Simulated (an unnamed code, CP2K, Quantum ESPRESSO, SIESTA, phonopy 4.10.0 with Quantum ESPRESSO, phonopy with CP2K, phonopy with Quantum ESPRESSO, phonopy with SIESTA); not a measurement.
# ZrSeS (P3m1): modes at Γ in several programs, part 2 of 3

Is this structure of ZrSeS (P3m1) stable at the zone centre, and do the programs agree?

unnamed code; DFT LDA, scalar-relativistic, plane waves, PAW (first level; the others are named where they enter).

So far. Step 2 (A probe with smearing): A gap of 0.62 eV opens on this mesh, so the crystal is taken as an insulator. Step 5 (Tight relaxation): Little changed from the start: no atom moved by 0.005 Å and no cell edge by 0.1 %.

## Step 6: Reference phonons by linear response

Linear response needs no supercell and no finite shift, so it serves as the reference. The response to a field is asked too, for the Born charges and infrared strengths.

Input file input.yaml:

```yaml
crystal:
  lattice:
    - [3.6573243547, 0.0, 0.0]
    - [-1.8286621774, 3.1673358011, 0.0]
    - [0.0, 0.0, 30.0]
  atoms:
    - { symbol: Zr, position: [0.0, 0.0, 0.3348934901] }
    - { symbol: S, position: [0.3333333333, 0.6666666667, 0.3809683633] }
    - { symbol: Se, position: [0.6666666667, 0.3333333333, 0.2808048133] }
  periodic: [true, true, false]
kpoints:
  mp_grid: { grid: [9, 9, 1] }
hamiltonian:
  xc: lda
scf:
  occupations: { method: fixed }
output:
  eigenvalues: true
phonons:
  method: dfpt
  dielectric: true
```

The run is started by

```sh
$ dft run input.yaml --threads 2 --pin off --max-ram 5120MiB --backend cpu --events-out ev --progress --plain --runs-dir out
```

Numbers of over 12 decimals in the logs are rounded to 6 here.

Output:

```text
Warning: phonons.dielectric: true without phonons.rigid_motions: the static dielectric tensor ε⁰ will be withheld (ε∞, Z* and the rows of modes are given); for a crystal or a slab, whose only rigid motions are the translations, set phonons.rigid_motions: translations
[...]
Crystal: 3 atoms, lattice volume = 347.519 Å³
Basis set: ecut = 420 eV, 6725 PW (Γ), exchange–correlation on 50×50×432 points (8 copies of the dense FFT grid, shifted against one another)
Bands: 21, of which v1, the nominal top of the filled ones, is band 17 counted from 1 (16 counted from 0)
Symmetry: 6 space group operations
k-points: 25 of 81 (irreducible under 2 space group operations, time reversal used)
[...]
SCF iter   1: F=—  HF=-10334.507555 eV  |F-HF|=—  |Δ(HF+E_count)|=         —  Δρ=2.90e-3  dr2=7.78e-2  ethr=1.77e-3  ⟨swp⟩=7.0  Hψ=2851  notcnv=0  defer=44
[...]
SCF iter  11: F=-10334.497197 eV  HF=-10334.497197 eV  |F-HF|=1.82e-11  |Δ(HF+E_count)|=  4.89e-10  Δρ=5.41e-8  dr2=2.29e-11  ethr=1.00e-12  ⟨swp⟩=19.4  Hψ=4683  notcnv=0
SCF 1 converged in 11 iterations: F = -10334.497197 eV  dr2 = 2.29e-11
[...]
NSCF: frozen V_eff on 2 k-points
DFPT response loops at Γ: preconditioner auto → none (the input reference at scf.mixing.eps_inf says where Resta's filter doesn't serve); β = 0.50; Broyden in place of MSR1
── the response to a field inside a basis, on 12×12×1 k-points: an SCF that follows is theirs, and a resumed run solves both again ──
Bands: 18, of which v1, the nominal top of the filled ones, is band 17 counted from 1 (16 counted from 0)
k-points: 42
[...]
Eigensolver: Dense (42 Hₖ)
SCF iter   1: F=—  HF=-10334.494477 eV  |F-HF|=—  |Δ(HF+E_count)|=         —  Δρ=7.73e-5  dr2=3.45e-5  ethr=1.00e-1
[...]
SCF iter   6: F=-10334.494471 eV  HF=-10334.494471 eV  |F-HF|=3.78e-10  |Δ(HF+E_count)|=   2.14e-8  Δρ=1.30e-6  dr2=2.15e-9  ethr=3.09e-10
SCF 1 converged in 6 iterations: F = -10334.494471 eV  dr2 = 2.15e-9
[...]
SCF converged after 11 iterations
Free energy (F): -10334.497197 eV
[...]
Internal energy: -10334.497197 eV  (E = F + TS)
E sigma→0 (E₀):  -10334.497197 eV
Fermi energy:    -5.910578 eV
[...]
--- Band table (eV; the first three rows and the last of 25) ---
  k-point 0: bands = [... 13 lower, -8.9110, -7.2459, -5.9106, -5.9106, -4.7680, -4.7680, -3.9696, -1.1025]
  k-point 1: bands = [... 13 lower, -8.8437, -7.0389, -6.7581, -6.3282, -4.6869, -4.2838, -3.7246, -1.7104]
  k-point 2: bands = [... 13 lower, -8.7196, -8.2828, -6.8161, -6.7273, -4.9393, -3.6434, -3.3485, -1.9512]
  k-point 24: bands = [... 13 lower, -8.8620, -8.5172, -8.0678, -7.1930, -4.3249, -3.7634, -2.7858, -1.7939]
--- Phonons (Γ-DFPT): 6 representative perturbations + reference, on 25 of 81 k-points (Σ response iterations 27) ---
  k mesh reduced under 2 symmetry operations, with k and −k counted as one. Each operation leaves every solved perturbation unchanged. A smaller set is not considered because the run solves the response to a homogeneous field
  ASR residual: 7.462e-5 → 0.000e0 eV/Å²; symmetrization residual: 1.666e-5 eV/Å²
  ASR residual per site (eV/Å²): 7.46e-5 2.62e-5 3.40e-5
  Γ frequencies (cm⁻¹): 0.00 0.00 0.00 118.36 118.36 228.83 228.83 231.05 323.78
  ε∞ (high-frequency dielectric tensor):
        3.919882    -0.000000    -0.000000
       -0.000000     3.919882    -0.000000
       -0.000000    -0.000000     1.166084
  α∞ (the layer's polarisability for a field applied outside it; Å, Gaussian; ε∞ is over the cell's 30.000 Å):
        6.970705    -0.000000    -0.000000
       -0.000000     6.970705    -0.000000
       -0.000000    -0.000000     0.396496
  ε⁰ (static dielectric tensor): not given — the deck does not say what the cell's rigid motions are, and on a molecule in a box or a wire the rigid rotations would enter the sum over the modes at Γ. For a crystal or a slab, whose only rigid motions are the translations, set phonons.rigid_motions: translations.
  Born effective charges Z* (e; rows j = field, columns β = displacement):
    site 0:
         7.41930   -0.00000   -0.00000
        -0.00000    7.41930   -0.00000
        -0.00000   -0.00000    0.33987
    site 1:
        -3.81330    0.00000    0.00000
         0.00000   -3.81330    0.00000
         0.00000    0.00000   -0.19918
    site 2:
        -3.60601    0.00000    0.00000
         0.00000   -3.60601    0.00000
         0.00000    0.00000   -0.14069
  Z* charge neutrality: 2.792e-3 e pre-enforcement
  solved inside a basis spanned on kpoints, on 12×12×1 k-points transformed towards the longest dipole: ε∞ is read to err by 1.4e-2, Z* by 5.5e-2 e (field_mesh: kpoints solves on kpoints); Z* is corrected for what the basis lacks
  optical modes at Γ without the LO–TO term, one row a degenerate level:
      ω (cm⁻¹)  modes    IR ((D/Å)²/amu)
        118.36      2            34.2661
        228.83      2            22.1028
        231.05      1             0.0047
        323.78      1             0.0589
```

It took 3 min on 2 threads of Arm Neoverse V1, shared host; peak memory 1.4 GiB; 5.8 min of CPU time.

Numbers from this step:

```yaml
sum_rule_residual_before_enforcement: 7.46e-5 eV/Å²
miss_of_the_charge_sum_rule: 0.002792 e
estimated_error_of_the_dielectric_tensor: 0.01437
estimated_error_of_the_born_charges: 0.05485 e
highest_optical_zone_centre_mode_no_lo_to_term: 323.8 cm⁻¹
lowest_optical_zone_centre_mode: 118.4 cm⁻¹
mean_high_frequency_dielectric_constant: 3.002
largest_born_charge_in_size_third_of_the_trace: 5.059 e
```

No LO-TO term; unit eigenvectors of the mass-weighted matrix. The modes at Γ (shares of kinetic energy by element, %):

```csv
mode,frequency (cm⁻¹),Zr %,S %,Se %
1,0.0,45,16,39
2,0.0,45,16,39
3,0.0,45,16,39
4,118.4,48,0,52
5,118.4,48,0,52
6,228.8,7,84,9
7,228.8,7,84,9
8,231.0,22,18,60
9,323.8,33,66,1
```

Displacements in mode 5 (118.4 cm⁻¹), the largest set to 1:
```
Zr1  0.13 -0.90  0.00
S2  -0.01  0.10  0.00
Se3 -0.15  1.00  0.00
```

Displacements in mode 7 (228.8 cm⁻¹), the largest set to 1:
```
Zr1  0.00 -0.17  0.00
S2   0.00  1.00  0.00
Se3  0.00 -0.21  0.00
```

Transverse modes. Infrared lines, with heights relative to the strongest:

```csv
position (cm⁻¹),label,"IR intensity ((D/Å)²/amu), degenerate modes summed, relative"
118,E,100
229,E,65
231,A1,0.0
324,A1,0.2
```

The lowest optical mode at Γ lies at 118 cm⁻¹.

## Step 7: Relaxing the cell, Quantum ESPRESSO LDA

A level has its own equilibrium cell, which is sought here; levels that aren't relaxed below take the first one's cell. Plane waves with JTH PAW potentials: the basis doesn't move with the atoms and converges with the cutoff.

This step: DFT LDA, scalar-relativistic, plane waves, JTH PAW pseudopotentials (Quantum ESPRESSO 7.5).

Input file relax.py:

```python
import os
import numpy as np
from ase.io import read, write
from ase.calculators.espresso import Espresso, EspressoProfile
from ase.constraints import FixSymmetry
from ase.optimize import BFGS
from ase.filters import FrechetCellFilter

def calculator(label):
    return Espresso(profile=EspressoProfile(command='mpirun -n 2 pw.x -nk 2', pseudo_dir=os.path.abspath('pseudo')), directory=label,
                    pseudopotentials={'Zr': 'Zr.upf', 'S': 'S.upf', 'Se': 'Se.upf'}, kpts=(9, 9, 1),
                    input_data=dict(ecutwfc=40.0, ecutrho=200.0, occupations='smearing', smearing='gaussian', degauss=0.002, conv_thr=1e-10,
                                    mixing_beta=0.7, electron_maxstep=200, tprnfor=True, tstress=True))

atoms = read('POSCAR')
atoms.set_constraint(FixSymmetry(atoms, symprec=1e-3))
atoms.calc = calculator('relax')
opt = BFGS(FrechetCellFilter(atoms, mask=[1, 1, 0, 0, 0, 1]), trajectory='relax.traj')
if not opt.run(fmax=0.002, steps=80):
    raise RuntimeError('relaxation not converged')
print('cell', atoms.cell.cellpar().round(4), 'volume per atom', round(atoms.get_volume() / len(atoms), 4))
```

Input file POSCAR:

```
Zr S  Se
 1.0000000000000000
     3.6573243547212995    0.0000000000000000   -0.0000000000000000
    -1.8286621773606497    3.1673358010681749   -0.0000000000000000
    -0.0000000000000000   -0.0000000000000000   30.0000000000000000
 Zr  S   Se 
   1   1   1
Direct
 -0.0000000000000000 -0.0000000000000000  0.3348934901196732
  0.3333333333333333  0.6666666666666666  0.3809683632982592
  0.6666666666666665  0.3333333333333333  0.2808048132820675
```

The run is started by

```sh
$ python relax.py
```

Output:

```text
[clock times left out]
Step          Energy          fmax
BFGS:    0    -7432.857313        0.017017
BFGS:    1    -7432.857317        0.013931
BFGS:    2    -7432.857285        0.006804
BFGS:    3    -7432.857285        0.006917
BFGS:    4    -7432.857281        0.003186
BFGS:    5    -7432.857282        0.001385
cell [  3.6547   3.6547  30.      90.      90.     120.    ] volume per atom 115.6743
```

Little changed from the start: no atom moved by 0.005 Å and no cell edge by 0.1 %.

Numbers from this step:

* area per atom: 3.856 Å²

The free energy rises by 0.0 meV an atom, and the optimiser's largest gradient, the cell's included, ends at 0.001 eV/Å.

## Step 8: Displaced cells, Quantum ESPRESSO LDA (own cell)

At the zone centre all cells move alike, so single atoms of the unit cell are moved, by 0.02 Å along the few directions that symmetry leaves unlike. In this tall cell the chosen directions point almost along c, so the in-plane shifts are only some thousandths of an Å and the in-plane and shear modes carry more noise.

Input file forces.py:

```python
import os
import numpy as np
from ase.io import read, write
from ase.calculators.espresso import Espresso, EspressoProfile
from glob import glob

def calculator(label):
    return Espresso(profile=EspressoProfile(command='mpirun -n 2 pw.x -nk 2', pseudo_dir=os.path.abspath('pseudo')), directory=label,
                    pseudopotentials={'Zr': 'Zr.upf', 'S': 'S.upf', 'Se': 'Se.upf'}, kpts=(9, 9, 1),
                    input_data=dict(ecutwfc=40.0, ecutrho=200.0, occupations='smearing', smearing='gaussian', degauss=0.002, conv_thr=1e-10,
                                    mixing_beta=0.7, electron_maxstep=200, tprnfor=True, tstress=False))

forces = []
for name in sorted(glob('POSCAR-*')):
    atoms = read(name, format='vasp')
    atoms.calc = calculator(name.replace('POSCAR', 'disp'))
    forces.append(atoms.get_forces())
    print(name, 'energy', round(atoms.get_potential_energy(), 6), 'eV  largest force', round(float(abs(forces[-1]).max()), 5), 'eV/A', flush=True)
np.save('forces.npy', np.array(forces))
```

Input file POSCAR:

```
Zr S  Se
 1.0000000000000000
     3.6547111753497359    0.0000000000000000    0.0000000000000000
    -1.8273555876748679    3.1650727213477552    0.0000000000000000
     0.0000000000000000    0.0000000000000000   30.0000000000000000
 Zr  S   Se 
   1   1   1
Direct
  0.0000000000000000  0.0000000000000000  0.3348910000000000
  0.3333333333333333  0.6666666666666666  0.3809970000000000
  0.6666666666666666  0.3333333333333333  0.2807787000000000
```

Input file displace.py:

```python
import phonopy
from phonopy.interface.calculator import read_crystal_structure, write_supercells_with_displacements

cell, info = read_crystal_structure('POSCAR', interface_mode='vasp')
ph = phonopy.Phonopy(cell, supercell_matrix=[1, 1, 1], primitive_matrix='P')
ph.generate_displacements(distance=0.02)
write_supercells_with_displacements('vasp', ph.supercell, ph.supercells_with_displacements)
ph.save('phonopy_disp.yaml')
print(len(ph.supercells_with_displacements), 'displaced supercells of', len(ph.supercell), 'atoms')
```

The run is started by

```sh
$ python displace.py
$ python forces.py
```

Output:

```text
POSCAR-001 energy -7432.854209 eV  largest force 0.30821 eV/A
POSCAR-002 energy -7432.854213 eV  largest force 0.30861 eV/A
POSCAR-003 energy -7432.855456 eV  largest force 0.1832 eV/A
POSCAR-004 energy -7432.855392 eV  largest force 0.18793 eV/A
POSCAR-005 energy -7432.855327 eV  largest force 0.19472 eV/A
POSCAR-006 energy -7432.855415 eV  largest force 0.18834 eV/A
```

The largest force components lie between 0.18 and 0.31 eV/Å.

## Step 9: From forces to phonons, Quantum ESPRESSO LDA (own cell)

Forces over shifts give the constants, symmetry fills in the rest, and the drift of the forces is removed so that the acoustic modes vanish at Γ.

Input file phonons.py:

```python
import numpy as np
import phonopy

ph = phonopy.load('phonopy_disp.yaml', produce_fc=False, is_nac=False)
f = np.load('forces.npy')
ph.forces = f - f.mean(axis=1, keepdims=True)
ph.produce_force_constants()
ph.symmetrize_force_constants()
ph.run_qpoints([[0, 0, 0]])
print('THz', np.round(ph.qpoints.frequencies[0], 3))
ph.set_irreps([0, 0, 0], degeneracy_tolerance=0.05)
ph.show_irreps()
```

The run is started by

```sh
$ python phonons.py
```

Output:

```text
THz [-0.     0.     0.     3.574  3.574  6.879  6.879  6.95   9.717]

-------------------------------
  Irreducible representations
-------------------------------
q-point: [0. 0. 0.]
Point group: 3m
Point group at q-point: 3m

Original rotation matrices:

     1         2         3         4         5         6
 --------  --------  --------  --------  --------  --------
  1  0  0   0 -1  0  -1  1  0   0 -1  0  -1  1  0   1  0  0
  0  1  0   1 -1  0  -1  0  0  -1  0  0   0  1  0   1 -1  0
  0  0  1   0  0  1   0  0  1   0  0  1   0  0  1   0  0  1

Transformation matrix:

 1.000  0.000  0.000
 0.000  1.000  0.000
 0.000  0.000  1.000

Rotation matrices after transformation matrix:

     E        C3        C3        sgv       sgv       sgv
 --------  --------  --------  --------  --------  --------
  1  0  0   0 -1  0  -1  1  0   0 -1  0  -1  1  0   1  0  0
  0  1  0   1 -1  0  -1  0  0  -1  0  0   0  1  0   1 -1  0
  0  0  1   0  0  1   0  0  1   0  0  1   0  0  1   0  0  1

Character table:

  1 (  -0.000): Not found. Try adjusting tolerance value in IRREPS.
    ( 3,   0.0) ( 0,   0.0) ( 0,   0.0) ( 1,   0.0) ( 1,   0.0) ( 1,   0.0)

  4 (   3.574): E
    ( 2,   0.0) ( 1, 180.0) ( 1, 180.0) ( 0,   0.0) ( 0,   0.0) ( 0,   0.0)

  6 (   6.879): E
    ( 2,   0.0) ( 1, 180.0) ( 1, 180.0) ( 0,   0.0) ( 0,   0.0) ( 0,   0.0)

  8 (   6.950): A1
    ( 1,   0.0) ( 1,   0.0) ( 1,   0.0) ( 1,   0.0) ( 1,   0.0) ( 1,   0.0)

  9 (   9.717): A1
    ( 1,   0.0) ( 1,   0.0) ( 1,   0.0) ( 1,   0.0) ( 1,   0.0) ( 1,   0.0)
```

Worked out from the results:

* highest optical zone-centre mode (no LO-TO term): 324.1 cm⁻¹
* lowest optical zone-centre mode: 119.2 cm⁻¹

No LO-TO term; unit eigenvectors of the mass-weighted matrix. Modes at Γ, with each element's share of the kinetic energy:

```csv
mode,frequency (cm⁻¹),Zr %,S %,Se %
1,0.0,45,16,39
2,0.0,45,16,39
3,0.0,45,16,39
4,119.2,48,0,52
5,119.2,48,0,52
6,229.5,7,84,9
7,229.5,7,84,9
8,231.8,22,18,60
9,324.1,33,66,1
```

The highest optical mode goes from 323.8 cm⁻¹ in the first level to 324.1 cm⁻¹, in a cell 0.1 % smaller.

## Step 10: Side by side: unnamed-code LDA and Quantum ESPRESSO LDA JTH PAW 40 (own cell)

Modes are matched by rank at each shared wavevector, so modes of unlike symmetry can be paired where their order differs.

Worked out from the results:

* root-mean-square difference: 0.71 cm⁻¹
* largest difference: 0.87 cm⁻¹

Mode numbers are those of the first run; the acoustic modes at Γ are left out. Frequencies side by side, by row:

```csv
q (reciprocal lattice),mode,unnamed-code LDA (cm⁻¹),Quantum ESPRESSO LDA JTH PAW 40 (own cell) (cm⁻¹)
0 0 0,4,118.4,119.2
0 0 0,5,118.4,119.2
0 0 0,6,228.8,229.5
0 0 0,7,228.8,229.5
0 0 0,8,231.1,231.8
0 0 0,9,323.8,324.1
```

The largest difference on the solved modes is 0.87 cm⁻¹, 0.27 % of the first level's highest frequency.

## Step 11: The level's own cell, SIESTA LDA DZP

A level has its own equilibrium cell, which is sought here; levels that aren't relaxed below take the first one's cell. Strictly confined atomic orbitals (DZP) keep the basis small; forces then carry an error of the basis and a ripple from the real-space grid.

This step: DFT LDA, numerical atomic orbitals (DZP), PseudoDojo norm-conserving pseudopotentials converted to PSML (SIESTA 5.4.2).

Input file relax.py:

```python
import os
import numpy as np
from ase.io import read, write
from ase.units import Rydberg
from ase.calculators.siesta import Siesta
from ase.calculators.siesta.parameters import Species
from ase.constraints import FixSymmetry
from ase.optimize import BFGS
from ase.filters import FrechetCellFilter

def calculator(label):
    return Siesta(label='siesta', directory=label, command='mpirun -n 2 siesta < PREFIX.fdf > PREFIX.out', xc='PW92', basis_set='DZP',
                  energy_shift=0.002 * Rydberg, mesh_cutoff=400 * Rydberg, spin='non-polarized', pseudo_path=os.path.abspath('pseudo'), symlink_pseudos=True,
                  species=[Species(symbol=e, basis_set='DZP', pseudopotential=e + '.psml') for e in ['Zr', 'S', 'Se']],
                  fdf_arguments={'kgrid.MonkhorstPack': ['9 0 0 0.0', '0 9 0 0.0', '0 0 1 0.0'], 'SCF.DM.Tolerance': 1e-6, 'MaxSCFIterations': 200, 'SCF.MustConverge': True,
                                 'ElectronicTemperature': '0.01 eV', 'SCF.Mixer.Weight': 0.2, 'SCF.Mixer.History': 8, 'Diag.ParallelOverK': True})

atoms = read('POSCAR')
atoms.set_constraint(FixSymmetry(atoms, symprec=1e-3))
atoms.calc = calculator('relax')
opt = BFGS(FrechetCellFilter(atoms, mask=[1, 1, 0, 0, 0, 1]), trajectory='relax.traj')
if not opt.run(fmax=0.002, steps=80):
    raise RuntimeError('relaxation not converged')
print('cell', atoms.cell.cellpar().round(4), 'volume per atom', round(atoms.get_volume() / len(atoms), 4))
```

Input file POSCAR:

```
Zr S  Se
 1.0000000000000000
     3.6573243547212995    0.0000000000000000   -0.0000000000000000
    -1.8286621773606497    3.1673358010681749   -0.0000000000000000
    -0.0000000000000000   -0.0000000000000000   30.0000000000000000
 Zr  S   Se 
   1   1   1
Direct
 -0.0000000000000000 -0.0000000000000000  0.3348934901196732
  0.3333333333333333  0.6666666666666666  0.3809683632982592
  0.6666666666666665  0.3333333333333333  0.2808048132820675
```

The run is started by

```sh
$ python relax.py
```

Output:

```text
[clock times left out]
Step          Energy          fmax
BFGS:    0    -4980.654222        0.481495
BFGS:    1    -4980.661279        0.348120
BFGS:    2    -4980.669297        0.037065
[...]
BFGS:    9    -4980.669382        0.002638
BFGS:   10    -4980.669382        0.000749
cell [  3.6774   3.6774  30.      90.      90.     120.    ] volume per atom 117.1148
```

Relaxation path:

```csv
step,energy less that of the first step (eV),largest force (eV/Å),volume (Å³)
1,0.0000,0.4815,347.52
2,-0.0071,0.3481,348.63
3,-0.0151,0.0371,351.57
4,-0.0151,0.0229,351.71
5,-0.0151,0.0116,351.74
6,-0.0151,0.0033,351.71
7,-0.0151,0.0060,351.64
8,-0.0152,0.0077,351.54
9,-0.0152,0.0065,351.42
10,-0.0152,0.0026,351.36
11,-0.0152,0.0007,351.34
```

```csv
cell as run,before,after,change
a (Å),3.657,3.677,+0.5 %
b (Å),3.657,3.677,+0.5 %
```

The atoms that moved most (Å, along periodic axes as changes of fractional coordinates times the final cell, across vacuum about the mean position):

```csv
atom,dx,dy,dz,length
Se3,0.000,0.000,-0.027,0.027
S2,0.000,0.000,0.016,0.016
Zr1,0.000,0.000,0.011,0.011
```

Final coordinates:

```cif
data_structure
_symmetry_space_group_name_H-M 'P 1'
_symmetry_Int_Tables_number 1
_cell_length_a 3.6774
_cell_length_b 3.6774
_cell_length_c 30.0000
_cell_angle_alpha 90.000
_cell_angle_beta 90.000
_cell_angle_gamma 120.000
_cell_volume 351.34
loop_
_atom_site_label
_atom_site_type_symbol
_atom_site_fract_x
_atom_site_fract_y
_atom_site_fract_z
_atom_site_occupancy
Zr1 Zr 0.00000 0.00000 0.33527 1
S2 S 0.33333 0.66667 0.38150 1
Se3 Se 0.66667 0.33333 0.27989 1
```

Numbers from this step:

| Property | Result |
| --- | --- |
| area per atom | 3.904 Å² |

The free energy falls by 5.1 meV an atom, and the optimiser's largest gradient, the cell's included, ends at 7.5e-4 eV/Å.

(Part 2 of 3 ends here.)

[Host names and launcher messages were left out of these logs when they were recorded.]

[Logs are printed without paths, hosts, clocks, repeated set-up lines and the standing remarks that a program may print on its own settings, such as how far it seeks lower states.]

[Hosts, paths, dates, database ids (printed as entryN), source tags and the programs' standing remarks are cut or masked in the printed files.]
